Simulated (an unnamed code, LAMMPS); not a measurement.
## Finding the fault: Ca2+ TFSI- in gamma-butyrolactone and dimethyl carbonate at 330 K (146 atoms)

Program: the unnamed code. The cell: 4 N, 8 S, 34 O, 32 C, 24 F, 42 H and 2 Ca.

Contents of input.yaml:

```yaml
crystal:
  lattice:
    - [12.46183, 0.0, 0.0]
    - [0.0, 12.46183, 0.0]
    - [0.0, 0.0, 12.46183]
  atoms:
    - { symbol: "N", position: [0.27005, 0.5999, 0.70914] }
    - { symbol: S, position: [0.17763, 0.53238, 0.75666] }
    - { symbol: O, position: [0.11454, 0.47695, 0.67533] }
    - { symbol: O, position: [0.19255, 0.46003, 0.84519] }
    - { symbol: C, position: [0.10484, 0.64558, 0.81437] }
    - { symbol: F, position: [0.00497, 0.61404, 0.84067] }
    - { symbol: F, position: [0.15517, 0.68368, 0.90426] }
    - { symbol: F, position: [0.09567, 0.7322, 0.74698] }
    - { symbol: S, position: [0.37294, 0.536, 0.73816] }
    - { symbol: O, position: [0.41319, 0.5581, 0.84985] }
    - { symbol: O, position: [0.36821, 0.42267, 0.71197] }
    - { symbol: C, position: [0.46166, 0.60114, 0.64943] }
    - { symbol: F, position: [0.44873, 0.70808, 0.65128] }
    - { symbol: F, position: [0.56882, 0.57382, 0.67469] }
    - { symbol: F, position: [0.44947, 0.56378, 0.54475] }
    - { symbol: "N", position: [0.23073, 0.06669, 0.00104] }
    - { symbol: S, position: [0.26629, 0.18322, 0.02878] }
    - { symbol: O, position: [0.34596, 0.19589, 0.11207] }
    [... 122 atom lines left out ...]
    - { symbol: H, position: [0.70083, 0.95969, 0.8966] }
    - { symbol: H, position: [0.47902, 0.35864, 0.99116] }
    - { symbol: H, position: [0.60035, 0.42219, 0.93582] }
    - { symbol: H, position: [0.6127, 0.3445, 0.05282] }
    - { symbol: Ca, position: [0.22585, 0.29019, 0.75707] }
    - { symbol: Ca, position: [0.51276, 0.2051, 0.25312] }
kpoints:
  mp_grid: { grid: [1, 1, 1] }
hamiltonian:
  xc: pbe
  dispersion: d4
scf:
  occupations: { method: fermi_dirac, width: 0.025 }
  eigensolver: { kind: { support_functions: { accuracy: medium, spacing: 0.45 } } }
  max_iter: 50
output:
  forces: true
```

The run is started by

```bash
> dft run input.yaml --threads 8 --pin off --max-ram 15872MiB --backend cpu --events-out ev --progress --plain --runs-dir out
```

Numbers of over 12 decimals in the logs are rounded to 6 here.

The program printed:

```text
Warning: scf.eigensolver.kind.support_functions: disabling space-group detection — the functions' gradient is summed over unrotated k-points, so no spatial operation reduces the k-mesh or symmetrises the density; time reversal is kept, so that k and −k are solved as one point where they differ and the mesh holds both, and exact exchange and, on two spinor components, a DFT+U term hold to it where the run has them: [...]
Warning: basis.ecutwfc = 631 eV, auto-derived: no grid that the accuracy of the support functions lays serves the files at the lower one that their records recommend; a deck with other species or settings can derive another value
settings of this run that can trade accuracy for cost: scf.eigensolver.kind.support_functions [...]
Engine: dft, x86_64-unknown-linux-gnu
Pseudopotentials: kind: paw
Pseudopotential: N, paw, valence charge 5, recommended cutoff 420 eV (normal), N.paw
Pseudopotential: S, paw, valence charge 6, recommended cutoff 420 eV (normal), S.paw
Pseudopotential: O, paw, valence charge 6, recommended cutoff 420 eV (normal), O.paw
Pseudopotential: C, paw, valence charge 4, recommended cutoff 420 eV (normal), C.paw
Pseudopotential: F, paw, valence charge 7, recommended cutoff 420 eV (normal), F.paw
Pseudopotential: H, paw, valence charge 1, recommended cutoff 420 eV (normal), H.paw
Pseudopotential: Ca, paw, valence charge 10, recommended cutoff 420 eV (normal), Ca.paw
[... 5 lines on functional and potentials left out ...]
Crystal: 146 atoms, lattice volume = 1935.287 Å³
Basis set: ecut = 631 eV, 69791 PW (Γ), exchange–correlation on 216×216×216 points (8 copies of the dense FFT grid, shifted against one another)
Bands: 378, of which v1, the nominal top of the filled ones, is band 315 counted from 1 (314 counted from 0)
Symmetry: 1 space group operations
k-points: 1
[... 15 lines on functional and potentials left out ...]
Initial density: superposition of atomic densities (chi_scale 0.1, normalization cell), built separately for each of the 3 bonded fragments (scf.initial_density.interfragment_charge_transfer: auto; true builds it for the cell as a whole; a typed value also counts as a typed key of the start: scf.initial_density.chi_scale says what that changes, if anything)
Initial wavefunctions: pseudopotential atomic-orbital guess
Functional: x = pbe(κ = 0.804, μ = 0.219515), c = pbe(β = 0.066725)
SCF iter   1: F=—  HF=-59740.456213 eV  |F-HF|=—  |Δ(HF+E_count)|=         —  Δρ=3.09e-1  dr2=5.96e3  ethr=1.00e-1
preconditioner: auto → Resta (q_TF=auto, 2.263 Å⁻¹)  ε∞=6.2  [metal: Δε(μ)=0.049 eV  Ē_g=11.700 eV  σ=0.025 eV  W_gap=0.45  n_scr=388 (ndim 8)  ℏωp=18.9 eV  f_vac=0.233  D(μ)=51.58/eV (n_scr^D=340)  ε∞_Penn≈3.6]
SCF iter   2: F=—  HF=-59762.985312 eV  |F-HF|=—  |Δ(HF+E_count)|=    2.25e1  Δρ=2.93e-1  dr2=1.03e3  ethr=1.00e-1
preconditioner: auto → Resta (q_TF=auto, 2.263 Å⁻¹)  ε∞=8.3  [insulator: Δε(μ)=0.214 eV  Ē_g=13.477 eV  σ=0.025 eV  W_gap=0.97  n_scr=388 (ndim 8)  ℏωp=18.2 eV  f_vac=0.251  D(μ)=2.16/eV (n_scr^D=0)  ε∞_Penn≈2.8]
SCF iter   3: F=—  HF=-59520.440091 eV  |F-HF|=—  |Δ(HF+E_count)|=    2.43e2  Δρ=1.81e-1  dr2=4.50e2  ethr=1.00e-1  κ⁻¹=1.0e0(r=1)
SCF iter   4: F=—  HF=-59510.098114 eV  |F-HF|=—  |Δ(HF+E_count)|=    1.03e1  Δρ=5.79e-2  dr2=5.78e1  ethr=7.14e-2  κ⁻¹=1.7e-1(r=2)
SCF iter   5: F=—  HF=-59501.959825 eV  |F-HF|=—  |Δ(HF+E_count)|=    8.14e0  Δρ=1.87e-2  dr2=9.30e0  ethr=9.17e-3  κ⁻¹=1.6e-2(r=3)
SCF iter   6: F=—  HF=-59501.583779 eV  |F-HF|=—  |Δ(HF+E_count)|=   3.76e-1  Δρ=6.45e-3  dr2=2.84e0  ethr=1.48e-3  κ⁻¹=2.7e-3(r=4)
SCF iter   7: F=—  HF=-59501.569918 eV  |F-HF|=—  |Δ(HF+E_count)|=   1.39e-2  Δρ=4.74e-3  dr2=1.08e0  ethr=4.51e-4  κ⁻¹=4.5e-4(r=5)
SCF iter   8: F=—  HF=-59501.528892 eV  |F-HF|=—  |Δ(HF+E_count)|=   4.10e-2  Δρ=2.75e-3  dr2=3.59e-1  ethr=1.71e-4  κ⁻¹=1.2e-4(r=6)
SCF iter   9: F=—  HF=-59501.523686 eV  |F-HF|=—  |Δ(HF+E_count)|=   5.21e-3  Δρ=1.08e-3  dr2=6.07e-2  ethr=5.70e-5  κ⁻¹=2.8e-5(r=7)
SCF iter  10: F=—  HF=-59501.543521 eV  |F-HF|=—  |Δ(HF+E_count)|=   1.98e-2  Δρ=6.81e-4  dr2=1.99e-2  ethr=9.64e-6  κ⁻¹=4.3e-5(r=7)
SCF iter  11: F=—  HF=-59501.554736 eV  |F-HF|=—  |Δ(HF+E_count)|=   1.12e-2  Δρ=3.11e-4  dr2=5.34e-3  ethr=3.16e-6  κ⁻¹=8.0e-5(r=7)
SCF iter  12: F=—  HF=-59501.563239 eV  |F-HF|=—  |Δ(HF+E_count)|=   8.50e-3  Δρ=1.62e-4  dr2=1.35e-3  ethr=8.48e-7  κ⁻¹=9.6e-5(r=7)
SCF iter  13: F=—  HF=-59501.569899 eV  |F-HF|=—  |Δ(HF+E_count)|=   6.66e-3  Δρ=9.96e-5  dr2=4.13e-4  ethr=2.15e-7  κ⁻¹=1.1e-4(r=7)
SCF iter  14: F=—  HF=-59501.574976 eV  |F-HF|=—  |Δ(HF+E_count)|=   5.08e-3  Δρ=4.78e-5  dr2=1.03e-4  ethr=6.56e-8  κ⁻¹=7.5e-5(r=7)
SCF iter  15: F=—  HF=-59501.578911 eV  |F-HF|=—  |Δ(HF+E_count)|=   3.93e-3  Δρ=2.42e-5  dr2=2.86e-5  ethr=1.64e-8  κ⁻¹=6.6e-5(r=7)
SCF iter  16: F=—  HF=-59501.582074 eV  |F-HF|=—  |Δ(HF+E_count)|=   3.16e-3  Δρ=1.20e-5  dr2=7.58e-6  ethr=4.53e-9  κ⁻¹=8.2e-5(r=7)
SCF iter  17: F=-59501.582073 eV  HF=-59501.582074 eV  |F-HF|=8.13e-7  |Δ(HF+E_count)|=   2.22e-7  Δρ=5.39e-6  dr2=2.22e-6  ethr=1.20e-9
SCF 1 converged in 17 iterations: F = -59501.628776 eV  dr2 = 2.22e-6
[...]
SCF converged after 17 iterations
Stability not checked: this state was not tested for a lower state beside it, because the mixer in use, unlike msr1, does not test its closes by its own steps (another_mixer; see scf.mixing.algorithm and scf.lower_state_search)
Free energy (F): -59501.628776 eV
Harris-Foulkes:  -59501.628776 eV  (|F-HF|=8.13e-7)
Internal energy: -59501.628776 eV  (E = F + TS)
E sigma→0 (E₀):  -59501.628776 eV
Fermi energy:    2.053570 eV
--- Per-component energies (eV) ---
  E_band       = -6046.979513
  E_kinetic    = 17948.912486
  E_local      = -69714.353248  (includes V_loc(G=0)·N_el)
  E_nonlocal   = 3245.844199
  E_softening  = -35.767655  (part of E_nonlocal)
  E_grid_corr  = -143.348991  (part of E_nonlocal)
  E_hartree    = 27571.700553
  E_xc         = -8089.474674
  E_vxc        = -9986.247994  (∫ρ·V_xc dr)
  E_paw        = -19862.439548  (= ΣΔE_a)
  E_vpaw       = -2684.647784  (= ΣTr[D̂ρ^β])
  E_aug_tail   = 0.020199  (compensation charges beyond the density's cutoff)
  E_ewald      = -10592.362859
  E_disp       = -9.429182  (pairwise vdW)
  E_smearing   = -0.000000  (= −TS)
  E_closure    = 0.000000  (closes the sum)
  E_support_correction = -0.046702  (second-order, or where that is not computed along the SCF)
  E_support_correction_error = 4.7e-3  (of E_support_correction; not in F)
  Σ components = -59501.628776   (vs F -59501.628776, Δ=0.00e0)
--- Forces (eV/Å), atoms counted from 1 ---
  atom   1  N      2.48780736    -0.49301878     3.49070646
  atom   2  S     -4.22560038    -0.64469243    -0.92687675
  atom   3  O      1.62347802     4.69286293     4.35479289
  atom   4  O     -5.22286766    -4.40059704     4.85343768
  atom   5  C      0.23452966     3.26112216     1.54875319
  atom   6  F      7.09240184     4.11708542     9.99751838
  atom   7  F     -6.98233578    -0.93413656     3.84638608
  atom   8  F     -7.95381926    -4.04567566     3.56816351
  atom   9  S      2.08401566    -1.73738729     5.04129691
  atom  10  O      2.83371918    -6.25976692    -2.55547557
  atom  11  O      2.22688310    -3.35857950     3.48282628
  atom  12  C      0.91090817     0.93280561    -2.35685250
  atom  13  F      2.32987865     5.51901385    -2.09144934
  atom  14  F      0.48622059    10.75274930    10.11069253
[...]
atom 145  Ca    -0.78993788    -0.85371324    -0.57659298
  atom 146  Ca     0.41297744    -0.26577130    -0.28813252
  max |Σ_I F_I| component: 6.48e1 eV/Å
--- Band table (eV) ---
  k-point 0: bands = ["-39.5801", "-39.1575", "-28.4137", "-28.1102", [... 308 levels ...], "-0.5666", "-0.5161", "0.2739", "3.8333", "4.2541", "4.4547", "4.5309", "4.6068", "4.6407", "4.7559", "4.8938", "5.0151"]
  guard bands above this table: 54 of the run's 378 bands (output.publish_guard_bands: true publishes all)
settings of this run that can trade accuracy for cost: scf.eigensolver.kind.support_functions [...]
```

Run time: 34 s. Hardware: 8 threads of Intel Xeon Platinum 8375C at 2.90GHz (Ice Lake), shared host; peak memory 3 GiB; 4.2 min of CPU time.

Against a sound run (Kohn-Sham DFT, PBE+D4, PAW (set soft_2), plane waves):

- r.m.s. difference of force components: 3197 meV/Å
- longest difference of force vectors: 15050 meV/Å
- force difference over r.m.s. force: 293.8 %
- energy difference: 1704 meV/atom

**Question.** What is wrong with this input, and how is it mended?

A grid far too coarse: support_functions.accuracy = "medium" and support_functions.spacing = 0.45.

The fix is to leave the spacing at the level's default.

The run converged all the same, so the exit status doesn't show the fault.

[Logs are printed without paths, hosts, clocks, repeated set-up lines and the standing remarks that a program may print on its own settings, such as how far it seeks lower states.]

[Hosts, paths, dates, database ids (printed as entryN), source tags and the programs' standing remarks are cut or masked in the printed files.]
